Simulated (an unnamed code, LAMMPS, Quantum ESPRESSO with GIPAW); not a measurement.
# 31P and 27Al NMR of a model of fluorophosphate glass, part 2 of 3

LAMMPS, the unnamed code and Quantum ESPRESSO with GIPAW; PBE.

So far: Melt and quench; Relaxation by DFT.

## (3) Field gradients

Nuclei with spin above ½ feel the field gradient, which sets the width and offset of their lines. It is a ground-state property, so one SCF run gives it.

This step: DFT, PBE, plane waves, default PAW files, scalar-relativistic, field gradients, on the relaxed atoms.

input.yaml

```yaml
crystal:
  lattice:
    - [6.6901795, 0.0, 0.0]
    - [0.0, 6.6901795, 0.0]
    - [0.0, 0.0, 6.6901795]
  atoms:
    - { symbol: P, position: [0.83650855, 0.2543564, 0.1559652] }
    - { symbol: P, position: [0.35536264, 0.72218984, 0.66758028] }
[... 15 atom lines left out ...]
    - { symbol: O, position: [0.94329663, 0.12267384, 0.30244029] }
    - { symbol: O, position: [0.36902565, 0.24601629, 0.43731758] }
    - { symbol: O, position: [0.68480387, 0.39658797, 0.27687365] }
    - { symbol: O, position: [0.9640376, 0.38037167, 0.01561529] }
    - { symbol: O, position: [0.91102513, 0.77721587, 0.9176329] }
    - { symbol: O, position: [0.34885007, 0.49446663, 0.14651341] }
  symmetry: { detect: false }
kpoints:
  mp_grid: { grid: [2, 2, 2] }
scf:
  occupations: { method: fixed }
hamiltonian:
  xc: pbe
  pseudopotentials: { kind: paw, frozen_core: stored }
output:
  forces: true
  stress: true
  efg:
    quadrupole_moments_barn: { Al: 0.1466, Na: 0.104, Li: -0.0401, O: -0.02558 }
```

Run with:

```
dft run input.yaml --threads 2 --pin off --max-ram 5120MiB --backend cpu --events-out ev --progress --plain --runs-dir out
```

What it wrote:

```text
[... set-up, SCF cycles and energies left out ...]
--- PAW observables at the nuclei: V_zz in 10²¹ V/m², potentials from the cell's mean, atoms counted from 1 ---
  atom   1  P  V_zz =    -6.669447   η = 0.6606   by run symmetry: not_imposed
            electrostatic potential = -1485.905494 V   contact ρ = none
  atom   2  P  V_zz =    -7.821672   η = 0.5648   by run symmetry: not_imposed
            electrostatic potential = -1485.768251 V   contact ρ = none
  atom   3  P  V_zz =    -4.683643   η = 0.5381   by run symmetry: not_imposed
            electrostatic potential = -1484.249896 V   contact ρ = none
  atom   4  P  V_zz =    -7.899696   η = 0.4459   by run symmetry: not_imposed
            electrostatic potential = -1486.046111 V   contact ρ = none
  atom   5  Al V_zz =    -0.765920   η = 0.6925   by run symmetry: not_imposed   C_q = -2.7150 MHz
            electrostatic potential = -1224.167476 V   contact ρ = none
  atom   6  Na V_zz =    -1.487729   η = 0.1557   by run symmetry: not_imposed   C_q = -3.7412 MHz
            electrostatic potential = -976.735985 V   contact ρ = none
  atom   7  Na V_zz =    +1.302284   η = 0.6304   by run symmetry: not_imposed   C_q = +3.2749 MHz
            electrostatic potential = -976.165187 V   contact ρ = none
  atom   8  Li V_zz =    -0.165530   η = 0.6822   by run symmetry: not_imposed   C_q = +0.1605 MHz
            electrostatic potential = -167.415578 V   contact ρ = none
  atom   9  F  V_zz =   +17.356586   η = 0.1289   by run symmetry: not_imposed
            electrostatic potential = -734.211024 V   contact ρ = none
  atom  10  F  V_zz =    +7.127244   η = 0.2036   by run symmetry: not_imposed
            electrostatic potential = -735.915058 V   contact ρ = none
  atom  11  F  V_zz =    +7.913613   η = 0.4751   by run symmetry: not_imposed
            electrostatic potential = -735.928714 V   contact ρ = none
  atom  12  F  V_zz =   +18.886352   η = 0.1112   by run symmetry: not_imposed
            electrostatic potential = -734.176178 V   contact ρ = none
  atom  13  O  V_zz =   +15.009424   η = 0.4563   by run symmetry: not_imposed   C_q = -9.2837 MHz
            electrostatic potential = -616.624750 V   contact ρ = none
  atom  14  O  V_zz =    +9.096959   η = 0.2399   by run symmetry: not_imposed   C_q = -5.6267 MHz
            electrostatic potential = -618.796953 V   contact ρ = none
  atom  15  O  V_zz =   +10.157689   η = 0.5784   by run symmetry: not_imposed   C_q = -6.2828 MHz
            electrostatic potential = -618.186010 V   contact ρ = none
  atom  16  O  V_zz =   +15.465456   η = 0.7963   by run symmetry: not_imposed   C_q = -9.5657 MHz
            electrostatic potential = -616.952050 V   contact ρ = none
  atom  17  O  V_zz =   +17.933552   η = 0.2225   by run symmetry: not_imposed   C_q = -11.0923 MHz
            electrostatic potential = -616.780827 V   contact ρ = none
  atom  18  O  V_zz =    +9.055901   η = 0.0988   by run symmetry: not_imposed   C_q = -5.6013 MHz
            electrostatic potential = -618.740182 V   contact ρ = none
  atom  19  O  V_zz =    +8.292061   η = 0.3240   by run symmetry: not_imposed   C_q = -5.1288 MHz
            electrostatic potential = -618.845578 V   contact ρ = none
  atom  20  O  V_zz =   +15.785274   η = 0.3566   by run symmetry: not_imposed   C_q = -9.7635 MHz
            electrostatic potential = -616.838862 V   contact ρ = none
  atom  21  O  V_zz =   +10.680256   η = 0.3445   by run symmetry: not_imposed   C_q = -6.6060 MHz
            electrostatic potential = -618.257075 V   contact ρ = none
  atom  22  O  V_zz =   +12.114101   η = 0.5033   by run symmetry: not_imposed   C_q = -7.4928 MHz
            electrostatic potential = -618.546371 V   contact ρ = none
  atom  23  O  V_zz =   +10.726488   η = 0.2770   by run symmetry: not_imposed   C_q = -6.6346 MHz
            electrostatic potential = -618.572436 V   contact ρ = none
```

The job ended after 8.6 s (2 threads of Intel Xeon at 2.30GHz, shared host; peak memory 0.7 GiB; 12 s of CPU time).

The largest coupling is 11.1 MHz, on O17 (bridging P-O-P).

## (4) The SCF step for GIPAW

gipaw.x reads the ground state of pw.x, so the SCF is repeated there with files that carry the core reconstruction and a tight threshold. One k-point at (¼, ¼, ¼) stands for the zone, which converges faster than Γ at the same cost.

A patched development version of Quantum ESPRESSO. The PAW files were made with ld1.x from the pslibrary 1.0.0 recipes, with GIPAW reconstruction switched on.

scf.in

```
&control
  calculation = 'scf'
  prefix = 'x'
  outdir = './tmp/'
  pseudo_dir = './'
/
&system
  ibrav = 0
  nat = 23
  ntyp = 6
  ecutwfc = 70
  ecutrho = 420
  nbnd = 69
  nosym = .true.
/
&electrons
  conv_thr = 1.0d-09
  mixing_beta = 0.7
  electron_maxstep = 100
/
ATOMIC_SPECIES
  P 30.974 P.pbe-n-kjpaw_psl.1.0.0-gipaw.UPF
  Al 26.982 Al.pbe-n-kjpaw_psl.1.0.0-gipaw.UPF
  Na 22.990 Na.pbe-spn-kjpaw_psl.1.0.0-gipaw.UPF
  Li 6.940 Li.pbe-sl-kjpaw_psl.1.0.0-gipaw.UPF
  F 18.998 F.pbe-n-kjpaw_psl.1.0.0-gipaw.UPF
  O 15.999 O.pbe-n-kjpaw_psl.1.0.0-gipaw.UPF
CELL_PARAMETERS angstrom
  6.69017950 0.00000000 0.00000000
  0.00000000 6.69017950 0.00000000
  0.00000000 0.00000000 6.69017950
ATOMIC_POSITIONS crystal
  P 0.83650855 0.25435640 0.15596520
  P 0.35536264 0.72218984 0.66758028
  P 0.72021073 0.89700150 0.92132598
  P 0.45138358 0.42459122 0.33278214
  Al 0.11818980 0.63183749 0.05156977
  Na 0.80784722 0.82565816 0.43836023
  Na 0.13684850 0.21734307 0.70924075
  Li 0.22119362 1.01450135 0.31348322
  F 0.78051370 1.02255612 0.70658860
  F 1.02557679 0.64362660 0.29875351
  F 0.23828230 -0.12846273 0.07702385
  F 0.63682750 0.81039512 0.13594038
  O 0.48376917 0.60783854 0.49462766
  O 0.24672961 0.89628547 0.58176809
  O 0.23417704 0.57111277 0.78592713
  O 0.68788043 0.12437722 1.01592384
  O 0.53782187 0.79597258 0.80412526
  O 0.94329663 0.12267384 0.30244029
  O 0.36902565 0.24601629 0.43731758
  O 0.68480387 0.39658797 0.27687365
  O 0.96403760 0.38037167 0.01561529
  O 0.91102513 0.77721587 0.91763290
  O 0.34885007 0.49446663 0.14651341
K_POINTS crystal
  1
  0.25 0.25 0.25 1
```

Run with:

```
mpirun -np 4 pw.x -in scf.in > scf.out
```

What it wrote:

```text
WARNING: with nosym the typed k points are used as they stand, and they do not fill a uniform mesh. If they are an irreducible set, use K_POINTS automatic, or type the whole mesh

     bravais-lattice index     =            0
     lattice parameter (alat)  =      12.6426  a.u.
     unit-cell volume          =    2020.7375 (a.u.)^3
     number of atoms/cell      =           23
     number of atomic types    =            6
     number of electrons       =       138.00
     number of Kohn-Sham states=           69
     kinetic-energy cutoff     =      70.0000  Ry
     charge density cutoff     =     420.0000  Ry
     scf convergence threshold =      1.0E-09
     mixing beta               =       0.7000
     number of iterations used =            8  plain     mixing
     Exchange-correlation= SLA-PW-PBX-PBC
                           (   1   4   3   4   0   0   0)
[...]
P                 5.00    30.97400     P ( 1.00)
     Al                3.00    26.98200     Al( 1.00)
     Na                9.00    22.99000     Na( 1.00)
     Li                3.00     6.94000     Li( 1.00)
     F                 7.00    18.99800     F ( 1.00)
     O                 6.00    15.99900     O ( 1.00)

     No symmetry found
[...]
number of k points=     1
[...]
Dense  grid:   293627 G-vectors     FFT dimensions: (  90,  90,  90)

     Smooth grid:   160035 G-vectors     FFT dimensions: (  72,  72,  72)

     Check: negative core charge=   -0.000001

     Initial potential from superposition of free atoms

     starting charge     137.9799, renormalised to     138.0000
     Starting wfcs are   95 randomized atomic wfcs

     Self-consistent Calculation

     iteration #  1     ecut=    70.00 Ry     beta= 0.70
     Davidson diagonalization with overlap
     ethr =  1.00E-02,  avg # of iterations =  2.0

     total energy              =   -1188.76556489 Ry
     estimated scf accuracy    <       6.23320584 Ry

     iteration #  2     ecut=    70.00 Ry     beta= 0.70
     Davidson diagonalization with overlap
     ethr =  4.52E-03,  avg # of iterations =  7.0

     total energy              =   -1191.83688924 Ry
     estimated scf accuracy    <       3.86089314 Ry

     iteration #  3     ecut=    70.00 Ry     beta= 0.70
     Davidson diagonalization with overlap
     ethr =  2.80E-03,  avg # of iterations =  4.0

     total energy              =   -1192.20476714 Ry
     estimated scf accuracy    <       0.87852184 Ry

     iteration #  4     ecut=    70.00 Ry     beta= 0.70
     Davidson diagonalization with overlap
     ethr =  6.37E-04,  avg # of iterations =  6.0

     total energy              =   -1192.74466447 Ry
     estimated scf accuracy    <       0.27435450 Ry

     iteration #  5     ecut=    70.00 Ry     beta= 0.70
     Davidson diagonalization with overlap
     ethr =  1.99E-04,  avg # of iterations =  2.0

     total energy              =   -1192.71822409 Ry
     estimated scf accuracy    <       0.12757301 Ry

     iteration #  6     ecut=    70.00 Ry     beta= 0.70
     Davidson diagonalization with overlap
     ethr =  9.24E-05,  avg # of iterations = 11.0

     total energy              =   -1192.87640288 Ry
     estimated scf accuracy    <       1.23418949 Ry

[...]
total energy              =   -1192.76177821 Ry
[...]
iteration # 33     ecut=    70.00 Ry     beta= 0.70
     Davidson diagonalization with overlap
     ethr =  3.00E-12,  avg # of iterations =  1.0

     total energy              =   -1192.76177821 Ry
     estimated scf accuracy    <          3.3E-09 Ry

     iteration # 34     ecut=    70.00 Ry     beta= 0.70
     Davidson diagonalization with overlap
     ethr =  2.36E-12,  avg # of iterations =  6.0

     total energy              =   -1192.76177821 Ry
     estimated scf accuracy    <          1.2E-09 Ry

     iteration # 35     ecut=    70.00 Ry     beta= 0.70
     Davidson diagonalization with overlap
     ethr =  8.58E-13,  avg # of iterations =  5.0

     End of self-consistent calculation
     [one-electron energies left out]

!    total energy              =   -1192.76177821 Ry
     total all-electron energy =     -6343.761838 Ry
     estimated scf accuracy    <          8.7E-10 Ry

     The total energy is the sum of the following terms:
     one-electron contribution =    -517.95967377 Ry
     hartree contribution      =     331.63302477 Ry
     xc contribution           =    -175.93012612 Ry
     ewald contribution        =    -447.71181908 Ry
     one-center paw contrib.   =    -382.79318400 Ry

     convergence has been achieved in  35 iterations
[...]
JOB DONE.
```

Hardware: 4 MPI ranks of Intel Xeon Platinum 8488C (Sapphire Rapids), shared host.

[end of part 2 of 3]

[Banner, clock, file and message-heading lines were taken out of the pw.x and gipaw.x logs.]

[Logs are printed without paths, hosts, clocks, repeated set-up lines and the standing remarks that a program may print on its own settings, such as how far it seeks lower states.]

[Hosts, paths, dates, database ids (printed as entryN), source tags and the programs' standing remarks are cut or masked in the printed files.]

[Where a shifted k mesh is named, it is that of the shielding runs; field gradients and relaxations by the unnamed code can have run on the unshifted mesh.]

[This study's Quantum ESPRESSO runs used a patched development version (8.0dev).]
